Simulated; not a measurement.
# Barriers and T(E) in Si/ZnS/Ca, part 2 of 5

Wanted: barrier heights, local density of states and T(E) for Si/ZnS/Ca. The semiconductor is Si diamond(111), undoped, with its far face capped by hydrogen, and the metal is Ca fcc(111), with ZnS wurtzite(0001) between them (whole bilayers). After relaxation the nearest pair at the metal is Ca–Zn at 3.13 Å, along the normal. The common net has a side of 3.868 Å, which strains the semiconductor by +0.0 %, the layer between by +0.5 % and the metal by -0.9 %, against typed lattice constants near PBE's. The first steps treat the bulk crystals alone.

PBE DFT, plane waves, PAW files (the session's first sound run).

So far. Step 2 (Layer spacing of the electrode, 6 atoms, electrode Si …): Little changed from the start: no atom moved by 0.005 Å and no cell edge by 0.1 %.

**4. Relaxation**

System of this step: Si/ZnS/Ca. The cell holds 16 atoms: 6 Si, 2 S, 2 Zn, 5 Ca and 1 H. Its edges and angles: a = 3.868 Å, b = 3.868 Å, c = 45.092 Å, α = 90.0°, β = 90.0°, γ = 120.0°. Vacuum lies along c.

The bonds at the contact set its dipole, and with it the barrier heights, so the interface is relaxed first in a short slab. The dipole correction removes the field between the unlike outer faces.

Input file input.yaml:

```yaml
crystal:
  lattice:
    - [3.868, 0.0, 0.0]
    - [-1.934, 3.3497862618, 0.0]
    - [0.0, 0.0, 45.0922761419]
  atoms:
    - { symbol: Si, position: [0.0, 0.0, 0.1774139761] }
    - { symbol: Si, position: [0.33333333, 0.66666667, 0.1949227064] }
    - { symbol: Si, position: [0.33333333, 0.66666667, 0.2474488974] }
    - { symbol: Si, position: [0.66666667, 0.33333333, 0.2649576277] }
    - { symbol: Si, position: [0.66666667, 0.33333333, 0.3174838187] }
    - { symbol: Si, position: [0.0, 0.0, 0.334992549] }
    - { symbol: S, position: [0.0, 0.0, 0.3840031599] }
    - { symbol: Zn, position: [0.33333333, 0.66666667, 0.4011588682] }
    - { symbol: S, position: [0.33333333, 0.66666667, 0.4537418117] }
    - { symbol: Zn, position: [0.0, 0.0, 0.47089752] }
    - { symbol: Ca, position: [0.0, 0.0, 0.5380930635] }
    - { symbol: Ca, position: [0.33333333, 0.66666667, 0.6092163036] }
    - { symbol: Ca, position: [0.66666667, 0.33333333, 0.6803395437] }
    - { symbol: Ca, position: [0.0, 0.0, 0.7514627838] }
    - { symbol: Ca, position: [0.33333333, 0.66666667, 0.8225860239] }
    - { symbol: H, position: [0.0, 0.0, 0.1441488556] }
kpoints:
  mp_grid: { grid: [8, 8, 1] }
scf:
  occupations: { method: fermi_dirac, width: 0.1 }
  max_iter: 150
hamiltonian:
  xc: pbe
efield:
  axis: 3
  dipole_correction: true
relax:
  f_tol: 0.04
  max_steps: 60
output:
  forces: true
```

Run with:

```
> dft run input.yaml --threads 4 --pin off --max-ram 10240MiB --backend cpu --events-out ev --progress --plain --runs-dir out
```

Numbers of over 12 decimals in the logs are rounded to 6 here.

Log:

```text
[...]
Crystal: 16 atoms, lattice volume = 584.259 Å³
Basis set: ecut = 420 eV, 11527 PW (Γ), exchange–correlation on 54×54×640 points (8 copies of the dense FFT grid, shifted against one another)
Bands: 72, of which v1, the nominal top of the filled ones, is band 56 counted from 1 (55 counted from 0)
Symmetry: 6 space group operations
[...]
k-points: 10 of 64 (time reversal used)
[...]
SCF iter   1: F=—  HF=-21358.857977 eV  |F-HF|=—  |Δ(HF+E_count)|=         —  Δρ=5.48e-3  dr2=3.89e1  ethr=1.77e-3  p=0.002 e·Å  D=6.25e-4 V/Å  ΔV_dip=-0.03 eV  dr2_dipole=3.37e1  V_vac-E_F(+/−)=3.00/3.03 eV  ⟨swp⟩=17.6  Hψ=4675  notcnv=0
efield: sawtooth ramp at fractional position 0.9334 (placed from the atoms, in the widest stretch of the axis that holds none; the zero of the levels goes with the place), width 0.1000; the density the first Hamiltonian is built on has a dipole p = 0.002 e·Å; the dipole correction subtracts the counter field D = 6.25e-4 V/Å, which shifts the + side's vacuum level by -0.03 eV against the − side's; the planar-averaged density in the ramp window peaks in size at 4.6e-4 e/Å³
[...]
SCF iter   2: F=—  HF=-21358.566562 eV  |F-HF|=—  |Δ(HF+E_count)|=   2.91e-1  Δρ=2.23e-3  dr2=8.37e-1  ethr=1.77e-3  p=0.043 e·Å  D=1.34e-2 V/Å  ΔV_dip=-0.61 eV  dr2_dipole=8.62e-1  V_vac-E_F(+/−)=3.03/3.65 eV  ⟨swp⟩=3.3  Hψ=986  notcnv=0
[...]
SCF iter   8: F=-21358.539778 eV  HF=-21358.539788 eV  |F-HF|=1.01e-5  |Δ(HF+E_count)|=   5.94e-6  Δρ=1.96e-5  dr2=7.55e-6  ethr=3.60e-8  p=0.053 e·Å  D=1.65e-2 V/Å  ΔV_dip=-0.74 eV  dr2_dipole=5.33e-6  V_vac-E_F(+/−)=3.00/3.76 eV  ⟨swp⟩=4.6  Hψ=2267  notcnv=0
WARN: efield: at this solve's end the planar-averaged density reaches 3.09e-4 e/Å³ inside the ramp window [0.9112, 0.0555] (bound 1e-5 e/Å³); the window's nearer edge stands 4.00 Å from this solve's nearest atom along the axis. Its work functions, free energy, forces, stress, dipole, levels and responses can be off, and this figure does not tell by how much. The cell may have no vacuum along `efield.axis`. A short vacuum, a low `basis.ecutwfc` or `basis.ecutrho_ratio` and negative occupations (`scf.occupations.method`) can put density there. See the manual's quickstart, § The vacuum guard
SCF 1 converged in 8 iterations: F = -21358.539778 eV  dr2 = 7.55e-6
[...]
relax step   1: F+E_penalty+E_count = -21358.53977781 eV  Δ(F+E_penalty+E_count) = +0.000e0 eV  max|allowed force component| = 8.855e-1 eV/Å  Δτ_max = 0.0000 Å  (8 SCF iters, dr2 threshold 4.00e-5 eV, accepted)
[...]
SCF iter   1: F=—  HF=-21358.673948 eV  |F-HF|=—  |Δ(HF+E_count)|=         —  Δρ=3.75e-3  dr2=4.94e-1  ethr=4.17e-4  p=0.053 e·Å  D=1.65e-2 V/Å  ΔV_dip=-0.74 eV  dr2_dipole=4.08e-1  V_vac-E_F(+/−)=3.04/3.79 eV  ⟨swp⟩=1.3  Hψ=2790  notcnv=0
efield: sawtooth ramp at fractional position 0.9334 (handed on by an earlier solve), width 0.1000; the density the first Hamiltonian is built on has a dipole p = 0.053 e·Å; the dipole correction subtracts the counter field D = 1.65e-2 V/Å, which shifts the + side's vacuum level by -0.74 eV against the − side's; the planar-averaged density in the ramp window peaks in size at 3.0e-4 e/Å³
[...]
SCF iter   2: F=—  HF=-21358.666855 eV  |F-HF|=—  |Δ(HF+E_count)|=   7.09e-3  Δρ=1.56e-3  dr2=7.00e-2  ethr=4.17e-4  p=0.047 e·Å  D=1.44e-2 V/Å  ΔV_dip=-0.65 eV  dr2_dipole=2.12e-3  V_vac-E_F(+/−)=2.98/3.64 eV  ⟨swp⟩=3.6  Hψ=1306  notcnv=0
[...]
SCF iter   7: F=-21358.655308 eV  HF=-21358.655358 eV  |F-HF|=4.97e-5  |Δ(HF+E_count)|=   8.55e-6  Δρ=5.20e-5  dr2=3.95e-5  ethr=4.41e-8  p=0.064 e·Å  D=1.98e-2 V/Å  ΔV_dip=-0.89 eV  dr2_dipole=4.69e-6  V_vac-E_F(+/−)=2.99/3.89 eV  ⟨swp⟩=3.0  Hψ=2668  notcnv=0
[...]
SCF 2 converged in 7 iterations: F = -21358.655308 eV  dr2 = 3.95e-5
relax step   2: F+E_penalty+E_count = -21358.65530797 eV  Δ(F+E_penalty+E_count) = -1.155e-1 eV  max|allowed force component| = 5.226e-1 eV/Å  Δτ_max = 0.1185 Å  (7 SCF iters, dr2 threshold 4.90e-5 eV, accepted)
SCF iter   1: F=—  HF=-21358.687278 eV  |F-HF|=—  |Δ(HF+E_count)|=         —  Δρ=2.36e-3  dr2=8.76e-2  ethr=2.53e-3  p=0.064 e·Å  D=1.98e-2 V/Å  ΔV_dip=-0.89 eV  dr2_dipole=4.31e-3  V_vac-E_F(+/−)=3.01/3.91 eV  ⟨swp⟩=4.7  Hψ=1828  notcnv=0
[...]
SCF iter   8: F=-21358.684254 eV  HF=-21358.684255 eV  |F-HF|=1.24e-6  |Δ(HF+E_count)|=   4.76e-6  Δρ=6.43e-6  dr2=1.17e-6  ethr=1.54e-8  p=0.066 e·Å  D=2.03e-2 V/Å  ΔV_dip=-0.92 eV  dr2_dipole=2.94e-7  V_vac-E_F(+/−)=2.97/3.90 eV  ⟨swp⟩=3.0  Hψ=2277  notcnv=0
[...]
SCF 3 converged in 8 iterations: F = -21358.684254 eV  dr2 = 1.17e-6
relax step   3: F+E_penalty+E_count = -21358.68425379 eV  Δ(F+E_penalty+E_count) = -2.895e-2 eV  max|allowed force component| = 1.369e-1 eV/Å  Δτ_max = 0.0802 Å  (8 SCF iters, dr2 threshold 1.71e-5 eV, accepted)
[...]
relax step   4: F+E_penalty+E_count = -21358.68646878 eV  Δ(F+E_penalty+E_count) = -2.215e-3 eV  max|allowed force component| = 6.055e-2 eV/Å  Δτ_max = 0.0286 Å  (9 SCF iters, accepted)
SCF iter   1: F=—  HF=-21358.686830 eV  |F-HF|=—  |Δ(HF+E_count)|=         —  Δρ=2.41e-4  dr2=5.32e-3  ethr=1.73e-5  p=0.065 e·Å  D=2.01e-2 V/Å  ΔV_dip=-0.91 eV  dr2_dipole=1.57e-3  V_vac-E_F(+/−)=2.97/3.88 eV  ⟨swp⟩=4.1  Hψ=1508  notcnv=0
[...]
SCF iter   8: F=-21358.686745 eV  HF=-21358.686745 eV  |F-HF|=1.55e-8  |Δ(HF+E_count)|=   7.49e-9  Δρ=1.64e-6  dr2=1.40e-8  ethr=9.01e-11  p=0.065 e·Å  D=2.00e-2 V/Å  ΔV_dip=-0.90 eV  dr2_dipole=6.82e-11  V_vac-E_F(+/−)=2.97/3.88 eV  ⟨swp⟩=4.2  Hψ=2229  notcnv=0
[...]
SCF 5 converged in 8 iterations: F = -21358.686745 eV  dr2 = 1.40e-8
relax step   5: F+E_penalty+E_count = -21358.68674478 eV  Δ(F+E_penalty+E_count) = -2.760e-4 eV  max|allowed force component| = 7.501e-3 eV/Å  Δτ_max = 0.0121 Å  (8 SCF iters, accepted)
SCF converged after 8 iterations
Free energy (F): -21358.686745 eV
[...]
Internal energy: -21358.438052 eV  (E = F + TS)
E sigma→0 (E₀):  -21358.562398 eV
Entropy (-TS):   -0.248693 eV (-15.543 meV/atom)
Fermi energy:    3.292281 eV
Dipole field:    D = 0.020020 V/Å  (p = 0.064641 e·Å, saw-weighted, corrected)
Work function:   Φ+ = 2.9672 eV (in doubt: plateau slope 5.1e-2 eV/Å)   Φ− = 3.8790 eV
Levels:          The Fermi level and band energies are counted from a zero that moves with the ramp; work functions are not
Vacuum region:   at the solve's end the planar-averaged density reaches 3.21e-4 e/Å³ inside the ramp window [0.9112, 0.0555] (bound 1e-5 e/Å³)
[...]
--- Forces (eV/Å), atoms counted from 1 ---
  atom   1  Si     0.00000000    -0.00000000    -0.00148271
  atom   2  Si     0.00000000     0.00000000     0.00134404
  atom   3  Si     0.00000000    -0.00000000     0.00282657
  atom   4  Si     0.00000000     0.00000000    -0.00051986
  atom   5  Si     0.00000000    -0.00000000    -0.00149481
  atom   6  Si     0.00000000     0.00000000     0.00749738
  atom   7  S      0.00000000    -0.00000000    -0.00732949
  atom   8  Zn    -0.00000000     0.00000000     0.00477460
  atom   9  S      0.00000000     0.00000000    -0.00540724
  atom  10  Zn     0.00000000    -0.00000000     0.00067171
  atom  11  Ca     0.00000000    -0.00000000    -0.00084599
  atom  12  Ca    -0.00000000     0.00000000    -0.00042331
  atom  13  Ca     0.00000000     0.00000000    -0.00007265
  atom  14  Ca     0.00000000     0.00000000     0.00008961
  atom  15  Ca     0.00000000     0.00000000     0.00142814
  atom  16  H     -0.00000000     0.00000000    -0.00111552
  max |Σ_I F_I| component: 5.96e-5 eV/Å
--- Relaxed structure (5 steps of the walk, 5 accepted, 0 SCFs on fresh bases) ---
  F+E_penalty+E_count = -21358.68674478 eV   max|allowed force component| = 7.501e-3 eV/Å
  atoms:
    - { symbol: Si, position: [3.4463129469444086e-17, -3.7730235602495554e-17, 0.177146] }
    - { symbol: Si, position: [0.333333, 0.666667, 0.193872] }
    - { symbol: Si, position: [0.333333, 0.666667, 0.246284] }
    - { symbol: Si, position: [0.666667, 0.333333, 0.263116] }
    - { symbol: Si, position: [0.666667, 0.333333, 0.315505] }
[...]
- { symbol: S, position: [3.219653507236861e-17, -3.7730235602495554e-17, 0.381108] }
    - { symbol: Zn, position: [0.333333, 0.666667, 0.401286] }
    - { symbol: S, position: [0.333333, 0.666667, 0.451714] }
    - { symbol: Zn, position: [3.627647393972831e-17, -3.7730235602495554e-17, 0.472731] }
    - { symbol: Ca, position: [3.8186087338049765e-17, -3.7730235602495554e-17, 0.542140] }
    - { symbol: Ca, position: [0.333333, 0.666667, 0.612490] }
    - { symbol: Ca, position: [0.666667, 0.333333, 0.683231] }
[...]
- { symbol: Ca, position: [0.333333, 0.666667, 0.823059] }
    - { symbol: H, position: [3.437138537313685e-17, -3.7730235602495554e-17, 0.143774] }
```

Elapsed: 56 s, on 4 threads of Arm Neoverse V1, shared host; peak memory 1.3 GiB; 3.6 min of CPU time.

This run has no spin polarisation although its electron count is odd.

The steps of the relaxation:

| step | energy less that of the first step (eV) | largest force component (eV/Å) |
| --- | --- | --- |
| 1 | 0.0000 | 0.8855 |
| 2 | -0.1155 | 0.5226 |
| 3 | -0.1445 | 0.1369 |
| 4 | -0.1467 | 0.0605 |
| 5 | -0.1470 | 0.0075 |

The run keeps the 6 symmetry operations that it works with, so distortions that break them were not tested.

The atoms that moved most (Å):

```csv
atom,dx,dy,dz,length
Ca11,0.000,0.000,0.182,0.182
Si6,0.000,0.000,-0.159,0.159
Ca12,0.000,0.000,0.148,0.148
S7,0.000,0.000,-0.131,0.131
Ca13,0.000,0.000,0.130,0.130
Ca14,0.000,0.000,0.112,0.112
S9,0.000,0.000,-0.091,0.091
Si5,0.000,0.000,-0.089,0.089
```

Numbers from this step:

- free energy: -21358.6867 eV
- Fermi energy: 3.292 eV

The largest force component on a free atom ends at 0.0075 eV/Å. At one or more of this run's solves the program warned of density in the dipole ramp over its bound, where dipole, forces and levels can be off.

(Part 2 of 5 ends here.)

[Logs are printed without paths, hosts, clocks, repeated set-up lines and the standing remarks that a program may print on its own settings, such as how far it seeks lower states.]

[Hosts, paths, dates, database ids (printed as entryN), source tags and the programs' standing remarks are cut or masked in the printed files.]
